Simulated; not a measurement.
## Zn-Ir-Ir-Zn stack of (111) layers: electron–phonon coupling and resistivity

How good a conductor is Zn-Ir-Ir-Zn stack of (111) layers when only phonons scatter, and how much computing does the answer need?

Main program and level: unnamed code; DFT PBEsol, scalar-relativistic, plane waves, PAW; PAW set soft_1, in the first sound run; inputs show where later runs differ.

Report form: the programs' logs are mostly left out.

In doubt: the program doubts the meshes or the phonons of the coupling sums (steps 5, 8), which bears on λ, Tc and transport values.

**1. The starting structure**

The cell holds 4 atoms: 2 Zn and 2 Ir. Its edges and angles: a = 2.715 Å, b = 2.715 Å, c = 17.651 Å, α = 90.0°, β = 90.0°, γ = 120.0°. Vacuum lies along c.

As a file:

```cif
data_structure
_symmetry_space_group_name_H-M 'P 1'
_symmetry_Int_Tables_number 1
_cell_length_a 2.7153
_cell_length_b 2.7153
_cell_length_c 17.6511
_cell_angle_alpha 90.000
_cell_angle_beta 90.000
_cell_angle_gamma 120.000
_cell_volume 112.70
loop_
_atom_site_label
_atom_site_type_symbol
_atom_site_fract_x
_atom_site_fract_y
_atom_site_fract_z
_atom_site_occupancy
Zn1 Zn 0.00000 0.00000 0.31160 1
Ir2 Ir 0.33333 0.66667 0.43720 1
Ir3 Ir 0.66667 0.33333 0.56280 1
Zn4 Zn 0.00000 0.00000 0.68840 1
```

**2. Relaxing cell and atoms**

The structure is brought to rest under this functional.

input.yaml reads:

```yaml
crystal:
  lattice:
    - [2.71529, 0.0, 0.0]
    - [-1.35765, 2.35151, 0.0]
    - [0.0, 0.0, 17.65108]
  atoms:
    - { symbol: Zn, position: [0.0, 0.0, 0.31159575] }
    - { symbol: Ir, position: [0.33333333, 0.66666667, 0.43719858] }
    - { symbol: Ir, position: [0.66666667, 0.33333333, 0.56280142] }
    - { symbol: Zn, position: [0.0, 0.0, 0.68840425] }
  periodic: [true, true, false]
kpoints:
  mp_grid: { grid: [12, 12, 1] }
hamiltonian:
  xc: pbesol
  pseudopotentials: { kind: paw, paw: { folder: soft_1 }, xc_functional: pbe }
scf:
  occupations: { method: gaussian, width: 0.1 }
output:
  forces: true
  stress: true
  eigenvalues: true
relax:
  adjacent_minimum: "off"
  f_tol: 0.005
  max_steps: 80
  cell: { stress_2d_tol: 0.02 }
```

Run with:

```
$ dft run input.yaml --threads 4 --pin off --max-ram 12288MiB --backend cpu --events-out ev --progress --plain --runs-dir out
```

Run time: 25 s. Hardware: 4 threads of Arm Neoverse V1, shared host; peak memory 0.65 GiB.

Relaxation path:

| step | energy less that of the first step (eV) | largest force component (eV/Å) | volume (Å³) |
| --- | --- | --- | --- |
| 1 | 0.0000 | 0.3479 | 236.90 |
| 2 | -0.0156 | 0.6002 | 226.98 |
| 3 | -0.0617 | 0.0544 | 230.99 |
| 4 | -0.0622 | 0.0212 | 230.55 |
| 5 | -0.0623 | 0.0013 | 230.49 |
| 6* | -0.0612 | 0.0013 | 230.49 |

Relaxation steps marked * repeat the geometry before them on a plane-wave basis chosen anew for their cell, so energy and pressure can jump there.

The run keeps the 12 symmetry operations that it works with, so distortions that break them were not tested.

| cell as run | before | after | change |
| --- | --- | --- | --- |
| a (Å) | 2.715 | 2.678 | -1.4 % |
| b (Å) | 2.715 | 2.678 | -1.4 % |

The atoms that moved most (Å, along periodic axes as changes of fractional coordinates times the final cell, across vacuum about the mean position):

| atom | dx | dy | dz | length |
| --- | --- | --- | --- | --- |
| Zn4 | 0.000 | 0.000 | -0.043 | 0.043 |
| Zn1 | 0.000 | 0.000 | 0.043 | 0.043 |

Final coordinates:

```xyz
4
Lattice="2.6783 0.0000 0.0000 -1.3391 2.3195 0.0000 0.0000 0.0000 37.1022" Properties=species:S:1:pos:R:3
Zn    0.0000    0.0000    5.5434
Ir    0.0000    1.5463    7.7204
Ir    1.3391    0.7732    9.9307
Zn    0.0000    0.0000   12.1077
```

Numbers from this step:

```yaml
metallic_on_mesh: yes
gap_on_the_k_mesh: 0 eV
```

The relaxation ends with a largest force component of 0.0013 eV/Å.

**3. Relaxing tightly for phonons**

Phonons are second derivatives about the minimum, so the remaining forces must be small: the thresholds are tightened.

input.yaml, the sections that differ from step 2:

```yaml
crystal:
  lattice:
    - [2.6782949705, 2.8474e-06, 0.0]
    - [-1.3391499512, 2.3194700596, 0.0]
    - [0.0, 0.0, 37.1021539564]
  atoms:
    - { symbol: Zn, position: [0.0, 0.0, 0.1494080176] }
    - { symbol: Ir, position: [0.3333333333, 0.6666666667, 0.2080848903] }
    - { symbol: Ir, position: [0.6666666667, 0.3333333333, 0.2676578394] }
    - { symbol: Zn, position: [0.0, 0.0, 0.326334712] }
  periodic: [true, true, false]
scf:
  occupations: { method: methfessel_paxton, width: 0.2 }
relax:
  adjacent_minimum: "off"
  f_tol: 0.001
  max_steps: 60
  cell: { stress_2d_tol: 0.002 }
# kpoints, hamiltonian, output: as in step 2
```

Wall time 26 s (4 threads); peak memory 0.65 GiB.

Little changed from the start: no atom moved by 0.005 Å and no cell edge by 0.1 %.

**4. Lattice stability: q 2×2×1, k 8×8×1**

Before any scattering is computed, the phonons show whether the structure is a minimum.

input.yaml reads:

```yaml
crystal:
  lattice:
    - [2.6782209133, 2.8473e-06, 0.0]
    - [-1.3391129225, 2.3194059242, 0.0]
    - [0.0, 0.0, 37.1021539564]
  atoms:
    - { symbol: Zn, position: [0.0, 0.0, 0.1494091271] }
    - { symbol: Ir, position: [0.3333333333, 0.6666666667, 0.208098744] }
    - { symbol: Ir, position: [0.6666666667, 0.3333333333, 0.2676439857] }
    - { symbol: Zn, position: [0.0, 0.0, 0.3263336026] }
  periodic: [true, true, false]
kpoints:
  mp_grid: { grid: [8, 8, 1] }
hamiltonian:
  xc: pbesol
  pseudopotentials: { kind: paw, paw: { folder: soft_1 }, xc_functional: pbe }
scf:
  occupations: { method: methfessel_paxton, width: 0.2 }
output:
  eigenvalues: true
phonons:
  method: dfpt
  qmesh: [2, 2, 1]
  temperatures: { t_max: 1000, t_step: 50 }
  qpath:
    path:
      - [0.0, 0.0, 0.0]
      - [0.5, 0.0, 0.0]
      - [0.33333333, 0.33333333, 0.0]
      - [0.0, 0.0, 0.0]
    npoints: 10
```

Elapsed: 3.5 min, on 4 threads; peak memory 1.2 GiB.

This step gave:

```yaml
zero_point_energy: 0.1045 eV/cell
share_of_imaginary_modes_in_the_plain_interpolation_between_solved_wavevectors: 0.0011
highest_frequency_solved_or_plainly_interpolated: 211.4 cm⁻¹
```

Solved on the 2×2×1 mesh alone; all other wavevectors are interpolated. Phonon branches along the path, in cm⁻¹:

| point | branch 1 | branch 2 | branch 3 | branch 4 | branch 9 | branch 10 | branch 11 | branch 12 |
| --- | --- | --- | --- | --- | --- | --- | --- | --- |
| Γ | 0 | 0 | 0 | 64 | 106 | 130 | 167 | 190 |
| halfway | 53 | 86 | 96 | 109 | 151 | 161 | 176 | 187 |
| M | 82 | 116 | 119 | 136 | 189 | 200 | 204 | 211 |
| halfway | 89 | 124 | 133 | 137 | 186 | 194 | 200 | 207 |
| K | 110 | 110 | 137 | 138 | 181 | 193 | 193 | 198 |
| halfway | 59 | 107 | 108 | 113 | 156 | 169 | 181 | 187 |
| Γ | 0 | 0 | 0 | 64 | 106 | 130 | 167 | 190 |

Among the solved wavevectors the lowest mode, translations apart, is 63.9 cm⁻¹, so these are real on this k mesh.

**5. Coupling and resistivity: q 2×2×1, k 8×8×1, scattering 12×12×1**

A first run on coarse meshes.

Changes to input.yaml since step 4:

```diff
@@ -31 +31,6 @@
     npoints: 10
+  electrical_resistivity:
+    mesh: [12, 12, 1]
+    temperatures: [20.0, 50.0, 77.0, 100.0, 150.0, 200.0, 300.0, 400.0, 600.0, 800.0]
+  superconductivity: { mesh: [12, 12, 1], eliashberg_equations: false }
+  electron_occupations: "off"
```

Wall time 4 min (4 threads); peak memory 1.9 GiB; 15 min of CPU time.

Numbers from this step:

```
cell height                          : 37.10 Å
sheet resistance 300K                : 112.9 Ω/square, mean in the plane
resistivity at 300 K                 : 41.9 μΩ cm, mean of the axes, of the whole cell with its vacuum
coupling constant λ                  : 0.3516
density of states at the Fermi level : 1.12 states/eV a spin and cell
log mean phonon energy ħω_log        : 14.79 meV
transport coupling constant λ_tr     : 0.398, 0.398, 0 (xx, yy, zz)
Drude plasma energy                  : 3.27, 3.27, 0 eV (xx, yy, zz), of the whole cell with its vacuum
second-moment phonon energy ħω₂      : 17.39 meV
```

The Eliashberg function α²F has structure finer than the step of the table below, so its rows give means over 1 meV, whole bins alone (the curve runs from 0.102 to 26.1 meV). Peaks (meV: height): α²F 14.6: 0.310, 17.1: 0.257, 18.1: 0.265, 18.7: 0.22, 20.8: 0.202, 23.2: 0.527, 24.5: 0.397; α²F tr 14.6: 0.336, 17.1: 0.318, 18.1: 0.312, 22.8: 0.401, 23.2: 0.405, 24.5: 0.625, 24.9: 0.541.

Table of Eliashberg function α²F by phonon energy; means over each step:

| phonon energy (meV) | α²F | α²F tr |
| --- | --- | --- |
| 1 | 0.00138 | 6.4e-4 |
| 2 | 0.00279 | 0.00143 |
| 3 | 0.00429 | 0.00264 |
| 4 | 0.00678 | 0.00441 |
| 5 | 0.00890 | 0.00606 |
| 6 | 0.0130 | 0.00981 |
| 7 | 0.0191 | 0.0172 |
| 8 | 0.0293 | 0.0309 |
| 9 | 0.0479 | 0.0531 |
| 10 | 0.124 | 0.160 |
| 11 | 0.100 | 0.114 |
| 12 | 0.0732 | 0.0818 |
| 13 | 0.0609 | 0.0617 |
| 14 | 0.118 | 0.114 |
| 15 | 0.212 | 0.217 |
| 16 | 0.157 | 0.141 |
| 17 | 0.206 | 0.233 |
| 18 | 0.213 | 0.235 |
| 19 | 0.170 | 0.181 |
| 20 | 0.148 | 0.156 |
| 21 | 0.151 | 0.183 |
| 22 | 0.103 | 0.148 |
| 23 | 0.290 | 0.334 |
| 24 | 0.286 | 0.409 |
| 25 | 0.254 | 0.406 |

Of the whole cell with its vacuum, so only the sheet resistance is a property of the layer; the means are those of the plane. Resistivity, by row:

| T (K) | ρ_xx (μΩ cm) | ρ_yy | ρ_zz | ρ by Ziman's lowest order, mean | ρ by relaxation times, mean | within 2 % of the coarser mesh |
| --- | --- | --- | --- | --- | --- | --- |
| 20 | 0.07955 | 0.07955 | - | 0.1445 | 0.13 | no |
| 50 | 2.025 | 2.025 | - | 2.639 | 2.096 | no |
| 77 | 5.929 | 5.929 | - | 6.837 | 5.767 | no |
| 100 | 9.848 | 9.848 | - | 10.78 | 9.358 | no |
| 150 | 18.34 | 18.34 | - | 19.28 | 17.1 | no |
| 200 | 26.4 | 26.4 | - | 27.51 | 24.47 | no |
| 300 | 41.9 | 41.9 | - | 43.75 | 38.67 | yes |
| 400 | 57.22 | 57.22 | - | 60.2 | 52.69 | yes |
| 600 | 87.83 | 87.83 | - | 93.83 | 80.74 | yes |
| 800 | 118.8 | 118.8 | - | 128.2 | 109.2 | yes |

The program warns of modes at or below zero frequency in the interpolation and leaves them out of its thermodynamic sums. By its own test the run is not converged in the mesh. λ = 0.352 and 113 Ω per square at 300 K.

**6. Electron–phonon run: q 3×3×1, k 9×9×1, scattering 18×18×1**

The next rung changes the q mesh, which sets the reach of the force constants and couplings; the k mesh of the density and its response; the scattering mesh, which samples the Fermi surface; the phonon self-energy between the q points, now taken in.

input.yaml, the sections that differ from step 5:

```yaml
kpoints:
  mp_grid: { grid: [9, 9, 1] }
phonons:
  method: dfpt
  qmesh: [3, 3, 1]
  temperatures: { t_max: 1000, t_step: 50 }
  qpath:
    path:
      - [0.0, 0.0, 0.0]
      - [0.5, 0.0, 0.0]
      - [0.33333333, 0.33333333, 0.0]
      - [0.0, 0.0, 0.0]
    npoints: 10
  electrical_resistivity:
    mesh: [18, 18, 1]
    temperatures: [20.0, 50.0, 77.0, 100.0, 150.0, 200.0, 300.0, 400.0, 600.0, 800.0]
  superconductivity: { mesh: [18, 18, 1] }
# crystal, hamiltonian, scf, output: as in step 5
```

Wall time 10 min (4 threads); peak memory 2.8 GiB; 40 min of CPU time.

This step gave:

```
zero point energy                                                              : 0.09994 eV/cell
share of imaginary modes in the plain interpolation between solved wavevectors : 0
highest frequency, solved or plainly interpolated                              : 207.2 cm⁻¹
sheet resistance 300K                                                          : 111.3 Ω/square, mean in the plane
resistivity at 300 K                                                           : 41.29 μΩ cm, mean of the axes, of the whole cell with its vacuum
coupling constant λ                                                            : 0.3363
density of states at the Fermi level                                           : 1.062 states/eV a spin and cell
log mean phonon energy ħω_log                                                  : 15.82 meV
transport coupling constant λ_tr                                               : 0.3635, 0.3635, 0 (xx, yy, zz)
Drude plasma energy                                                            : 3.14, 3.14, 0 eV (xx, yy, zz), of the whole cell with its vacuum
second-moment phonon energy ħω₂                                                : 17.19 meV
```

Some points of the scattering mesh along the symmetry lines, up to three branches each (those of largest λ), at most 39 rows; the frequencies are those of the scattering step, which can differ from the solved and plainly interpolated ones; single rows converge slowly. Mode couplings:

| q1 | q2 | q3 | branch | ħω (meV) | λ_q | half width (meV) |
| --- | --- | --- | --- | --- | --- | --- |
| 0.3333 | 0 | 0 | 1 | 10.66 | 0.0514 | 0.0195 |
| 0.3333 | 0 | 0 | 4 | 14.15 | 0.0901 | 0.0602 |
| 0.3333 | 0 | 0 | 7 | 17.25 | 0.0498 | 0.0494 |
| 0.3889 | 0.2222 | 0 | 1 | 12.17 | 0.122 | 0.0603 |
| 0.3889 | 0.2222 | 0 | 2 | 13.84 | 0.118 | 0.0752 |
| 0.3889 | 0.2222 | 0 | 8 | 20.28 | 0.0467 | 0.064 |
| 0.2778 | 0.2778 | 0 | 1 | 12.93 | 0.0781 | 0.0435 |
| 0.2778 | 0.2778 | 0 | 2 | 13.99 | 0.103 | 0.067 |
| 0.2778 | 0.2778 | 0 | 8 | 20.92 | 0.0476 | 0.0695 |
| 0.1111 | 0.1111 | 0 | 4 | 12.85 | 0.0407 | 0.0224 |
| 0.1111 | 0.1111 | 0 | 8 | 17 | 0.0246 | 0.0237 |
| 0.1111 | 0.1111 | 0 | 11 | 22.06 | 0.0285 | 0.0462 |

The run reports squared frequencies that differ by up to 55 % between the solve mesh and the fine mesh. Some states were left unconverged by the eigensolver. By its own test the run is not converged in the mesh. λ = 0.336 and 111 Ω per square at 300 K, against 0.352 and 113 in the run with q 2×2×1, k 8×8×1, scattering 12×12×1 (-4.4 % and -1.4 %). The run's own test puts 8 % between its two finest meshes on the component of the resistivity at 300 K that moves most, more than that change. By the run's own test λ moves by 17 % between its two finest scattering meshes.

**7. Relaxing tightly for phonons (PBEsol+D3(BJ), PAW)**

The cell is relaxed again with the dispersion correction; in a dense metal this tests the correction and need not improve the cell.

This step: DFT PBEsol+D3(BJ), scalar-relativistic, plane waves, PAW; PAW set soft_1.

input.yaml reads:

```yaml
crystal:
  lattice:
    - [2.6782949705, 2.8474e-06, 0.0]
    - [-1.3391499512, 2.3194700596, 0.0]
    - [0.0, 0.0, 37.1021539564]
  atoms:
    - { symbol: Zn, position: [0.0, 0.0, 0.1494080176] }
    - { symbol: Ir, position: [0.3333333333, 0.6666666667, 0.2080848903] }
    - { symbol: Ir, position: [0.6666666667, 0.3333333333, 0.2676578394] }
    - { symbol: Zn, position: [0.0, 0.0, 0.326334712] }
  periodic: [true, true, false]
kpoints:
  mp_grid: { grid: [12, 12, 1] }
hamiltonian:
  xc: pbesol
  dispersion: d3bj
  pseudopotentials: { kind: paw, paw: { folder: soft_1 }, xc_functional: pbe }
scf:
  occupations: { method: methfessel_paxton, width: 0.2 }
output:
  forces: true
  stress: true
  eigenvalues: true
relax:
  adjacent_minimum: "off"
  f_tol: 0.001
  max_steps: 60
  cell: { stress_2d_tol: 0.002 }
```

Run time: 41 s. Hardware: 4 threads; peak memory 0.65 GiB; 2.5 min of CPU time.

The steps of the relaxation:

| step | energy less that of the first step (eV) | largest force component (eV/Å) | volume (Å³) |
| --- | --- | --- | --- |
| 1 | 0.0000 | 0.1064 | 230.49 |
| 2 | -0.0061 | 0.2432 | 225.92 |
| 3 | -0.0134 | 0.0119 | 227.32 |
| 4 | -0.0135 | 0.0092 | 227.11 |
| 5 | -0.0136 | 0.0003 | 226.97 |
| 6 | -0.0136 | 0.0000 | 226.96 |
| 7 | -0.0131 | 0.0000 | 226.96 |
| 8 | -0.0131 | 0.0000 | 226.97 |
| 9 | -0.0131 | 0.0000 | 226.97 |

The log counts 2 steps on a newly chosen plane-wave basis, not all of them marked here; energy and pressure can jump at such steps.

| cell as run | before | after | change |
| --- | --- | --- | --- |
| a (Å) | 2.678 | 2.658 | -0.8 % |
| b (Å) | 2.678 | 2.658 | -0.8 % |

Final coordinates:

```xyz
4
Lattice="2.6578 0.0000 0.0000 -1.3289 2.3017 0.0000 0.0000 0.0000 37.1022" Properties=species:S:1:pos:R:3
Zn    0.0000    0.0000    5.5441
Ir    0.0000    1.5345    7.7224
Ir    1.3289    0.7672    9.9286
Zn    0.0000    0.0000   12.1070
```

**8. Coupling and resistivity: D3(BJ) dispersion**

A dispersion correction changes the cell and the soft modes.

input.yaml reads:

```yaml
crystal:
  lattice:
    - [2.6577702564, 2.8256e-06, 0.0]
    - [-1.3288875753, 2.3016951467, 0.0]
    - [0.0, 0.0, 37.1021539564]
  atoms:
    - { symbol: Zn, position: [0.0, 0.0, 0.1494279793] }
    - { symbol: Ir, position: [0.3333333333, 0.6666666667, 0.2081396739] }
    - { symbol: Ir, position: [0.6666666667, 0.3333333333, 0.2676030558] }
    - { symbol: Zn, position: [0.0, 0.0, 0.3263147504] }
  periodic: [true, true, false]
kpoints:
  mp_grid: { grid: [8, 8, 1] }
hamiltonian:
  xc: pbesol
  dispersion: d3bj
  pseudopotentials: { kind: paw, paw: { folder: soft_1 }, xc_functional: pbe }
scf:
  occupations: { method: methfessel_paxton, width: 0.2 }
output:
  eigenvalues: true
phonons:
  method: dfpt
  qmesh: [2, 2, 1]
  temperatures: { t_max: 1000, t_step: 50 }
  qpath:
    path:
      - [0.0, 0.0, 0.0]
      - [0.5, 0.0, 0.0]
      - [0.33333333, 0.33333333, 0.0]
      - [0.0, 0.0, 0.0]
    npoints: 10
  electrical_resistivity:
    mesh: [12, 12, 1]
    temperatures: [20.0, 50.0, 77.0, 100.0, 150.0, 200.0, 300.0, 400.0, 600.0, 800.0]
  electron_occupations: "off"
```

Run time: 4 min. Hardware: 4 threads; peak memory 2 GiB.

This step gave:

```
zero point energy                                                              : 0.1082 eV/cell
share of imaginary modes in the plain interpolation between solved wavevectors : 0.0011
highest frequency, solved or plainly interpolated                              : 221.9 cm⁻¹
sheet resistance 300K                                                          : 104.8 Ω/square, mean in the plane
resistivity at 300 K                                                           : 38.89 μΩ cm, mean of the axes, of the whole cell with its vacuum
coupling constant λ                                                            : 0.3376
density of states at the Fermi level                                           : 1.089 states/eV a spin and cell
log mean phonon energy ħω_log                                                  : 15.04 meV
transport coupling constant λ_tr                                               : 0.3805, 0.3805, 0 (xx, yy, zz)
Drude plasma energy                                                            : 3.317, 3.317, 0 eV (xx, yy, zz), of the whole cell with its vacuum
second-moment phonon energy ħω₂                                                : 17.96 meV, from the broadened α²F curve
```

The Eliashberg function α²F has structure finer than the step of the table below, so its rows give means over 1 meV, whole bins alone (the curve runs from 0.107 to 27.4 meV). Peaks (meV: height): α²F 15.2: 0.301, 17.5: 0.277, 18.2: 0.254, 19.2: 0.199, 19.9: 0.187, 23.8: 0.395, 25.5: 0.405; α²F tr 10.4: 0.261, 15.2: 0.332, 17.5: 0.363, 18.6: 0.284, 23.8: 0.489, 25.5: 0.676.

Eliashberg function α²F against phonon energy; means over each step:

| phonon energy (meV) | α²F | α²F tr |
| --- | --- | --- |
| 1 | 0.00167 | 7.4e-4 |
| 2 | 0.00300 | 0.00153 |
| 3 | 0.00432 | 0.00263 |
| 4 | 0.00656 | 0.00427 |
| 5 | 0.00866 | 0.00587 |
| 6 | 0.0121 | 0.00923 |
| 7 | 0.0181 | 0.0159 |
| 8 | 0.0269 | 0.0276 |
| 9 | 0.0404 | 0.0447 |
| 10 | 0.101 | 0.129 |
| 11 | 0.106 | 0.129 |
| 12 | 0.0772 | 0.0849 |
| 13 | 0.0554 | 0.0584 |
| 14 | 0.0738 | 0.0641 |
| 15 | 0.192 | 0.202 |
| 16 | 0.141 | 0.132 |
| 17 | 0.180 | 0.177 |
| 18 | 0.204 | 0.223 |
| 19 | 0.185 | 0.197 |
| 20 | 0.159 | 0.155 |
| 21 | 0.133 | 0.149 |
| 22 | 0.124 | 0.163 |
| 23 | 0.0903 | 0.127 |
| 24 | 0.304 | 0.339 |
| 25 | 0.223 | 0.339 |
| 26 | 0.271 | 0.440 |

The program warns of modes at or below zero frequency in the interpolation and leaves them out of its thermodynamic sums. By its own test the run is not converged in the mesh. λ = 0.338 and 105 Ω per square at 300 K, against 0.352 and 113 in the run with q 2×2×1, k 8×8×1, scattering 12×12×1 (-4.0 % and -7.2 %).

(Continued in part 2 of 2.)

[Logs are printed without paths, hosts, clocks, repeated set-up lines and the standing remarks that a program may print on its own settings, such as how far it seeks lower states.]

[Hosts, paths, dates, database ids (printed as entryN), source tags and the programs' standing remarks are cut or masked in the printed files.]
